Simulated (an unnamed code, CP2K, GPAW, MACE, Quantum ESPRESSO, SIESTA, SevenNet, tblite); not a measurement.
# Codes compared on random rock-salt alloy of NbC and TiC (64 atoms)

Aim: run random rock-salt alloy of NbC and TiC (64 atoms) in several programs and set results side by side. A plane-wave run serves as the reference.

Method: Kohn-Sham DFT, PBE, PAW, plane waves, in the unnamed code.

## Step 1: Starting point

The cell holds 64 atoms: 20 Ti, 32 C and 12 Nb. Its edges and angles: a = 8.762 Å, b = 8.762 Å, c = 8.762 Å, α = 90.0°, β = 90.0°, γ = 90.0°. It derives from NbC (rock-salt), repeated 2×2×2. Rock-salt NbC, 2 x 2 x 2 conventional cells, 20 of 32 Nb sites given to Ti at random (x = 0.625), lattice by Vegard's rule (a = 4.381 Å); not relaxed, displaced by a Gaussian of 0.02 Å. Then every atom was moved at random, 0.02 Å r.m.s. a Cartesian component.

## Step 2: Plane-wave reference

The PAW files are the set soft_2.

input.yaml

```yaml
crystal:
  lattice:
    - [8.7624, 0.0, 0.0]
    - [0.0, 8.7624, 0.0]
    - [0.0, 0.0, 8.7624]
  atoms:
    - { symbol: Ti, position: [0.0016, 0.00252, 0.00218] }
    - { symbol: C, position: [0.25329, 0.00012, 0.00156] }
    - { symbol: Nb, position: [0.99677, 0.24866, 0.25305] }
    - { symbol: C, position: [0.25189, 0.25325, 0.24903] }
    [... 54 atom lines left out ...]
    - { symbol: Ti, position: [0.49494, 0.74911, 0.7535] }
    - { symbol: C, position: [0.75319, 0.75359, 0.74894] }
    - { symbol: Ti, position: [0.75146, 0.50084, 0.74807] }
    - { symbol: C, position: [0.49562, 0.50103, 0.74898] }
    - { symbol: Ti, position: [0.74638, 0.75558, 0.50132] }
    - { symbol: C, position: [0.49891, 0.74977, 0.50364] }
kpoints:
  mp_grid: { grid: [1, 1, 1] }
hamiltonian:
  xc: pbe
scf:
  occupations: { method: fermi_dirac, width: 0.05 }
output:
  forces: true
  eigenvalues: true
  populations: true
  stress: true
```

The run is started by

```
$ dft run input.yaml --threads 4 --pin off --max-ram 15872MiB --backend cpu --events-out ev --progress --plain --runs-dir out
```

Numbers of over 12 decimals in the logs are rounded to 6 here.

Log:

```text
[...]
Pseudopotentials: kind: paw
Pseudopotential: Ti, paw, valence charge 12, recommended cutoff 420 eV (normal), Ti.paw
Pseudopotential: C, paw, valence charge 4, recommended cutoff 420 eV (normal), C.paw
Pseudopotential: Nb, paw, valence charge 13, recommended cutoff 420 eV (normal), Nb.paw
[... 5 lines on functional and potentials left out ...]
Crystal: 64 atoms, lattice volume = 672.774 Å³
Basis set: ecut = 420 eV, 13205 PW (Γ), exchange–correlation on 120×120×120 points (8 copies of the dense FFT grid, shifted against one another)
Bands: 326, of which v1, the nominal top of the filled ones, is band 262 counted from 1 (261 counted from 0)
Symmetry: 1 space group operations
Space group: P1 (ITA 1), of the structure as read, at distance tolerance 8.8e-5 Å
k-points: 1
[... 7 lines on functional and potentials left out ...]
Initial density: superposition of atomic densities (neutral atoms: chi_scale 0, normalization atom), corrected by the library's trained network
Initial wavefunctions: pseudopotential atomic-orbital guess
[...]
SCF iter   1: F=—  HF=-112695.459992 eV  |F-HF|=—  |Δ(HF+E_count)|=         —  Δρ=1.16e-2  dr2=7.41e-1  ethr=1.77e-3  ⟨swp⟩=4.0  Hψ=1156  notcnv=0  defer=6
preconditioner: auto → Resta (q_TF=auto, 2.617 Å⁻¹)  ε∞=11.9  [insulator: Δε(μ)=0.446 eV  Ē_g=7.083 eV  σ=0.050 eV  W_gap=0.98  n_scr=202 (ndim 8)  ℏωp=23.4 eV  f_vac=0.000  D(μ)=2.28/eV (n_scr^D=6)  ε∞_Penn≈11.9]
[...]
SCF iter   6: F=—  HF=-112695.321875 eV  |F-HF|=—  |Δ(HF+E_count)|=   3.22e-4  Δρ=1.65e-5  dr2=1.17e-6  ethr=3.39e-9  ⟨swp⟩=2.0  Hψ=588  notcnv=0  defer=52
SCF iter   7: F=-112695.321875 eV  HF=-112695.321875 eV  |F-HF|=5.62e-9  |Δ(HF+E_count)|=   4.05e-7  Δρ=2.57e-6  dr2=3.35e-8  ethr=1.91e-11  ⟨swp⟩=11.0  Hψ=1391  notcnv=0
SCF 1 converged in 7 iterations: F = -112695.321875 eV  dr2 = 3.35e-8
[...]
SCF converged after 7 iterations
Free energy (F): -112695.321875 eV
Harris-Foulkes:  -112695.321875 eV  (|F-HF|=5.62e-9)
Internal energy: -112695.260409 eV  (E = F + TS)
E sigma→0 (E₀):  -112695.291142 eV
Entropy (-TS):   -0.061466 eV (-0.960 meV/atom)
Fermi energy:    16.059573 eV
--- Per-component energies (eV) ---
[...]
Σ components = -112695.321875   (vs F -112695.321875, Δ=0.00e0)
--- Forces (eV/Å), atoms counted from 1 ---
  atom   1  Ti     0.47404705    -0.16695196    -0.76810543
  atom   2  C     -0.49596987     0.22194317    -0.20438891
  atom   3  Nb     0.21571922     0.23677413    -0.16409058
  atom   4  C      0.11226031    -0.10944493    -0.34212680
[...]
atom  64  C      0.27269801     0.28065441    -0.49828135
  max |Σ_I F_I| component: 2.62e-5 eV/Å
--- Stress (GPa, compression-positive) ---
        3.155057      -0.064798       0.349718
       -0.064798       3.187857       0.041093
        0.349718       0.041093       2.622758
  P = ⅓ Tr σ = 2.9886 GPa (29.886 kbar)
--- Band table (eV) ---
  k-point 0: bands = ["-40.7313", "-40.7126", "-40.7019", "-40.6898", [... 310 levels ...], "19.0540", "19.0646", "19.0755", "19.0843", "19.1135", "19.1217", "19.1309", "19.1372", "19.1677", "19.3767", "19.3843", "19.4163"]
--- Löwdin populations: 64 sites ---
  site symbol       q [e]
     0     Ti     11.1203
     1      C      4.7868
     2     Nb     12.3235
[...]
63      C      4.7592
  spilling = 0.003140 (of n_electrons = 524.000000)
```

Run time: 11 s. Hardware: 4 threads of Arm Neoverse V1, shared host; peak memory 0.96 GiB.

Read from the output:

| Item | Value |
| --- | --- |
| free energy | -112695.3219 eV |
| free energy per atom | -1760.8644 eV/atom |
| SCF cycles | 7 |
| pressure | 2.989 GPa |
| r.m.s. force component | 0.5164 eV/Å |
| longest force | 2.163 eV/Å |
| Fermi energy | 16.06 eV |
| spacing of highest filled and lowest empty level | 0.3694 eV |
| levels partly filled by over 2 per cent | 1 |
| spilling of the projection | 0.00314 |

Length of the force by element:

| element | coordination | atoms | mean length of the force (eV/Å) | spread | least | most |
| --- | --- | --- | --- | --- | --- | --- |
| C | all | 32 | 0.754 | 0.372 | 0.270 | 2.16 |
| Nb | all | 12 | 0.942 | 0.371 | 0.360 | 1.53 |
| Ti | all | 20 | 0.856 | 0.286 | 0.274 | 1.32 |

Löwdin charges by element (they lack the spilled electrons, 0.026 e an atom on average):

| element | coordination | atoms | mean charge (e) | spread | least | most |
| --- | --- | --- | --- | --- | --- | --- |
| C | all | 32 | -0.750 | 0.0221 | -0.790 | -0.7 |
| Nb | all | 12 | 0.677 | 0.0059 | 0.664 | 0.684 |
| Ti | all | 20 | 0.875 | 0.0047 | 0.864 | 0.882 |

Charge against the make-up of the first shell:

| Ti neighbours of C | atoms | mean charge (e) |
| --- | --- | --- |
| 2 | 2 | -0.702 |
| 3 | 10 | -0.732 |
| 4 | 14 | -0.755 |
| 5 | 6 | -0.783 |

The levels nearest the highest filled one (over half full), pooled over k-points and spins:

| level less the highest filled one (eV) | occupation |
| --- | --- |
| -0.103 | 2.00 |
| -0.0888 | 1.99 |
| -0.05 | 1.99 |
| -0.0301 | 1.98 |
| -0.0082 | 1.97 |
| 0 | 1.96 |
| 0.369 | 0.06 |
| 0.400 | 0.033 |
| 0.411 | 0.027 |
| 1.35 | 0 |
| 1.36 | 0 |
| 1.37 | 0 |

The run ends at a pressure of 2.99 GPa, with forces up to 2.2 eV/Å.

## Step 3: Local order

Density 6.06 g/cm³, 10.51 Å³ an atom.

g(r), total and by pair (bins of 0.2 Å):

| r (Å) | total | C-C | C-Ti | C-Nb | Ti-Ti | Ti-Nb | Nb-Nb |
| --- | --- | --- | --- | --- | --- | --- | --- |
| 2.00 | 0.06 | 0.00 | 0.19 | 0.00 | 0.00 | 0.00 | 0.00 |
| 2.20 | 5.17 | 0.00 | 10.27 | 10.41 | 0.00 | 0.00 | 0.00 |
| 2.40 | 0.00 | 0.00 | 0.00 | 0.00 | 0.00 | 0.00 | 0.00 |
| 2.60 | 0.00 | 0.00 | 0.00 | 0.00 | 0.00 | 0.00 | 0.00 |
| 2.80 | 0.00 | 0.00 | 0.00 | 0.00 | 0.00 | 0.00 | 0.00 |
| 3.00 | 2.74 | 5.37 | 0.00 | 0.00 | 4.98 | 6.55 | 4.34 |
| 3.20 | 2.49 | 5.10 | 0.00 | 0.00 | 4.78 | 5.10 | 4.17 |
| 3.40 | 0.00 | 0.00 | 0.00 | 0.00 | 0.00 | 0.00 | 0.00 |
| 3.60 | 0.00 | 0.00 | 0.00 | 0.00 | 0.00 | 0.00 | 0.00 |
| 3.80 | 2.31 | 0.00 | 4.62 | 4.65 | 0.00 | 0.00 | 0.00 |
| 4.00 | 0.01 | 0.00 | 0.03 | 0.00 | 0.00 | 0.00 | 0.00 |
| 4.20 | 0.03 | 0.09 | 0.00 | 0.00 | 0.07 | 0.00 | 0.00 |
| 4.40 | 1.27 | 2.50 | 0.00 | 0.00 | 2.44 | 2.79 | 2.32 |
| 4.60 | 0.01 | 0.03 | 0.00 | 0.00 | 0.00 | 0.00 | 0.00 |
| 4.80 | 2.11 | 0.00 | 4.19 | 4.25 | 0.00 | 0.00 | 0.00 |
| 5.00 | 2.08 | 0.00 | 4.18 | 4.12 | 0.00 | 0.00 | 0.00 |
| 5.20 | 0.14 | 0.25 | 0.00 | 0.00 | 0.43 | 0.20 | 0.40 |
| 5.40 | 3.34 | 6.73 | 0.00 | 0.00 | 6.93 | 6.14 | 7.59 |
| 5.60 | 0.00 | 0.02 | 0.00 | 0.00 | 0.00 | 0.00 | 0.00 |
| 5.80 | 0.00 | 0.00 | 0.00 | 0.00 | 0.00 | 0.00 | 0.00 |
| 6.00 | 0.01 | 0.01 | 0.00 | 0.00 | 0.04 | 0.03 | 0.00 |
| 6.20 | 1.29 | 2.58 | 0.00 | 0.00 | 2.34 | 2.96 | 1.94 |
| 6.40 | 0.08 | 0.01 | 0.18 | 0.08 | 0.00 | 0.03 | 0.00 |
| 6.60 | 2.83 | 0.00 | 5.63 | 5.73 | 0.00 | 0.00 | 0.00 |
| 6.80 | 0.49 | 1.06 | 0.00 | 0.00 | 0.82 | 1.04 | 0.63 |
| 7.00 | 1.60 | 3.12 | 0.00 | 0.00 | 3.08 | 3.61 | 2.78 |
| 7.20 | 1.57 | 0.00 | 3.16 | 3.12 | 0.00 | 0.00 | 0.00 |
| 7.40 | 0.34 | 0.03 | 0.65 | 0.69 | 0.00 | 0.00 | 0.00 |

Bonds by pair of elements; cutoffs follow the first minimum of g(r), held within bounds set by covalent radii, and pairs that aren't listed don't count as bonded:

| pair A-B | cutoff (Å) | bonds | mean length (Å) | spread (Å) | shortest (Å) | B about A | A about B |
| --- | --- | --- | --- | --- | --- | --- | --- |
| C-Ti | 2.76 | 120 | 2.19 | 0.037 | 2.09 | 3.75 | 6 |
| C-Nb | 2.81 | 72 | 2.19 | 0.037 | 2.10 | 2.25 | 6 |

How many atoms have how many bonded neighbours:

| element | mean | 6 |
| --- | --- | --- |
| C | 6 | 32 |
| Nb | 6 | 12 |
| Ti | 6 | 20 |

## Step 4: The ladder

The programs:
- CP2K 2026.2: Gaussian basis with GTH pseudopotentials and a plane-wave density; labels give functional, basis (MOLOPT sets; SR short-range, UZH the newer set with its own potentials), grid cutoff/relative cutoff and solver (OT: orbital transformation; TRS4, TC2, SIGN: linear-scaling purification with its sparsity filter), or its built-in tight binding.
- MACE: machine-learned potential, published weights.
- Quantum ESPRESSO 7.5: plane waves; labels (QE) give functional, pseudopotential set and cutoffs of waves/density.
- SIESTA 5.4.2: numerical atomic orbitals, whose automatically made sets are far from complete, with PseudoDojo norm-conserving potentials that we converted to its format (checked against plane waves on the same files for H, C, O, Si, Ge and Ca alone); labels give functional, basis size, energy shift and mesh cutoff.
- SevenNet: machine-learned potential, published weights.
- tblite 0.8.0: extended tight binding, driven from Python.

All use the same cell and atoms; the electronic-structure runs use the same k-mesh, and an electronic temperature of 580 K (0.05 eV) where levels are smeared.

Differences are against the plane-wave reference, forces as r.m.s. over components; share is that over the reference's r.m.s. force, slope the least-squares factor from reference forces to these. Total energies of different programs have different zeros and aren't compared.

| run | Δ force, r.m.s. (meV/Å) | share (%) | slope | Δ pressure (GPa) | cores | CPU time | memory (GiB) |
| --- | --- | --- | --- | --- | --- | --- | --- |
| reference | - | - | - | - | 4 | 35 s | 0.96 |
| CP2K PBE, DZVP-MOLOPT-SR, 800/50 Ry, diagonalisation | 11.7 | 2.27 | 1.009 | -1.14 | 4 | - | - |
| CP2K PBE, SZV-MOLOPT-SR, 800/50 Ry, diagonalisation (coarse) | 175 | 33.9 | 0.982 | -17.5 | 2 | - | - |
| MACE MP-0b2 small potential | 186 | 35.9 | 0.797 | 3.63 | 1 | - | - |
| MACE MPA-0 medium potential | 208 | 40.3 | 0.831 | 1.80 | 1 | - | - |
| QE PBE, gbrv-1.5, 40/200 Ry | 4.54 | 0.879 | 0.998 | -0.383 | 2 | - | - |
| QE PBE, sssp-1.3.0-efficiency, 45/360 Ry | 8.13 | 1.57 | 1.006 | -0.0446 | 2 | - | - |
| SIESTA PBE, DZP, shift 0.01 Ry, mesh 500 Ry | 108 | 21.0 | 1.039 | 0.706 | 2 | - | - |
| SIESTA PBE, SZ, shift 0.01 Ry, mesh 500 Ry (coarse) | 320 | 62.0 | 1.175 | -11.2 | 1 | - | - |
| SIESTA PBE, SZP, shift 0.01 Ry, mesh 500 Ry (coarse) | 148 | 28.6 | 1.074 | 0.441 | 2 | - | - |
| SevenNet 0 potential | 191 | 37.0 | 0.717 | 2.31 | 1 | - | - |
| tblite GFN1-xTB | 394 | 76.2 | 0.542 | -19.4 | 1 | - | - |

Rows marked coarse were listed beforehand as settings not expected to be converged; some can still land near the reference.

CPU time is summed over cores on a shared host, where runs went side by side, so it is rough.

Runs without a result: CP2K GFN1-xTB, diagonalisation (not converged, the SCF not settling); GPAW PBE, LCAO dzp, h 0.2 Å (cut off at its time limit); GPAW PBE, LCAO dzp, h 0.28 Å (cut off at its time limit); GPAW PBE, LCAO dzp, h 0.2 Å, other mixer settings (cut off at its time limit); GPAW PBE, LCAO szp(dzp), h 0.2 Å (cut off at its time limit).

Mean charges by element (e), by run and scheme:

| run | scheme | Ti | C | Nb |
| --- | --- | --- | --- | --- |
| reference | Löwdin | +0.88 | -0.75 | +0.68 |
| CP2K PBE, DZVP-MOLOPT-SR, 800/50 Ry, diagonalisation | Mulliken | +0.11 | -0.24 | +0.44 |
| CP2K PBE, DZVP-MOLOPT-SR, 800/50 Ry, diagonalisation | Hirshfeld | +0.22 | -0.33 | +0.51 |
| SIESTA PBE, DZP, shift 0.01 Ry, mesh 500 Ry | Hirshfeld | +0.19 | -0.32 | +0.54 |
| tblite GFN1-xTB | Mulliken | -0.05 | -0.21 | +0.64 |

The reference's Löwdin charges lack the electrons that the projection spills, 0.026 e an atom on average.

A second geometry, displaced anew (every atom was moved at random, 0.04 Å r.m.s. a Cartesian component), gives an energy difference that all programs can be tested on. The reference puts it at 33.01 meV/atom.

| run | energy less the first geometry's (meV/atom) | error (meV/atom) | force share at the second geometry (%) |
| --- | --- | --- | --- |
| CP2K PBE, DZVP-MOLOPT-SR, 800/50 Ry, diagonalisation | 33.13 | 0.129 | 1.73 |
| MACE MPA-0 medium potential | 32.27 | -0.739 | 29.8 |
| QE PBE, sssp-1.3.0-efficiency, 45/360 Ry | 33.10 | 0.0974 | 1.05 |
| tblite GFN1-xTB | 11.86 | -21.1 | 65.1 |
| MACE MP-0b2 small potential | 27.62 | -5.38 | 31.5 |
| SIESTA PBE, DZP, shift 0.01 Ry, mesh 500 Ry | 31.60 | -1.41 | 13.4 |
| SevenNet 0 potential | 22.23 | -10.8 | 37.2 |
| SIESTA PBE, SZP, shift 0.01 Ry, mesh 500 Ry | 33.32 | 0.315 | 18.3 |
| CP2K PBE, SZV-MOLOPT-SR, 800/50 Ry, diagonalisation | 30.25 | -2.76 | 25.3 |
| SIESTA PBE, SZ, shift 0.01 Ry, mesh 500 Ry | 34.95 | 1.95 | 38.8 |
| QE PBE, gbrv-1.5, 40/200 Ry | 33.02 | 0.0113 | 0.542 |

## Step 5: Results

```yaml
reference_r_m_s_force_component: 0.516 eV/Å
nearest_in_forces: QE PBE, gbrv-1.5, 40/200 Ry, 0.88 %
farthest_in_forces: tblite GFN1-xTB, 76 %
```

**Reading.** PBE on plane waves or a grid with other potentials, cutoffs or grids, coarse settings apart, differs from the reference by 0.88 % (QE PBE, gbrv-1.5, 40/200 Ry) to 1.6 % (QE PBE, sssp-1.3.0-efficiency, 45/360 Ry) of the r.m.s. force; this holds the reference's own error, so differences of a few per cent don't tell which side is nearer the exact PBE result (QE's 40 Ry are 544 eV, against the reference's 420 eV). The PBE runs in local orbitals, coarse settings apart, differ by 2.3 % (CP2K PBE, DZVP-MOLOPT-SR, 800/50 Ry, diagonalisation) to 21 % (SIESTA PBE, DZP, shift 0.01 Ry, mesh 500 Ry); basis, grid and potentials can all enter. Tight binding differs by 76 % (tblite GFN1-xTB); it is another model, with fitted parameters of its own, and the xTB methods hold dispersion. Machine-learned potentials differ by 36 % (MACE MP-0b2 small potential) to 40 % (MACE MPA-0 medium potential); they were trained on other programs' data. The reference samples few k-points for this cell, and its sampling error, which other DFT runs on the same mesh share, can be part of so large a difference. Among those trained on PBE data the slope goes as low as 0.72, which softening far from their training structures can give, though the reference's k-sampling is untested too. Runs with settings chosen to be coarse differ by 29 % (SIESTA PBE, SZP, shift 0.01 Ry, mesh 500 Ry) to 62 % (SIESTA PBE, SZ, shift 0.01 Ry, mesh 500 Ry), their programs' other errors included. tblite GFN1-xTB, at 76 %: too far off to be of use; its pressure misses by -19.4 GPa. In pressure, CP2K PBE, SZV-MOLOPT-SR, 800/50 Ry, diagonalisation misses by -17.5 GPa, at the same functional. Charges hang on model, scheme and program or settings: among these rows the mean for Ti runs from -0.05 to +0.88 e, even in sign. The energy difference between the two geometries, 33.0 meV/atom in the reference, is met best by QE PBE, gbrv-1.5, 40/200 Ry (+0.0113) and worst by tblite GFN1-xTB (-21.1). In the reference: filled and empty levels are parted by 0.369 eV at Γ alone; the mesh holds the band edges only if they fold onto it, so the gap at this level can be narrower or closed, while semilocal functionals tend to narrow gaps against experiment. 1 level is partly filled, by over 2 %, under the smearing. In the reference: mean Löwdin charges: C -0.75, Nb +0.68, Ti +0.88 e (they miss 0.31 % of the electrons, so they add up to more than the cell's charge). Periodic xTB results under one method name differ between programs and library versions. Machine-learned potentials mimic data converged in k, so the reference's own k-point error enters their differences. The host structure and its lattice constant were typed by rule, without a check against the phase diagram. The reference's pressure of 3.0 GPa belongs to a cell and atoms that aren't relaxed at this level. The electronic-structure runs sample only Γ, in a cell whose shortest periodic width is 9 Å.

[Also dropped from logs without a mark: logging warnings of Python, and SIESTA's first energy breakdown and zero terms.]

[Logs are printed without paths, hosts, clocks, repeated set-up lines and the standing remarks that a program may print on its own settings, such as how far it seeks lower states.]

[Hosts, paths, dates, database ids (printed as entryN), source tags and the programs' standing remarks are cut or masked in the printed files.]
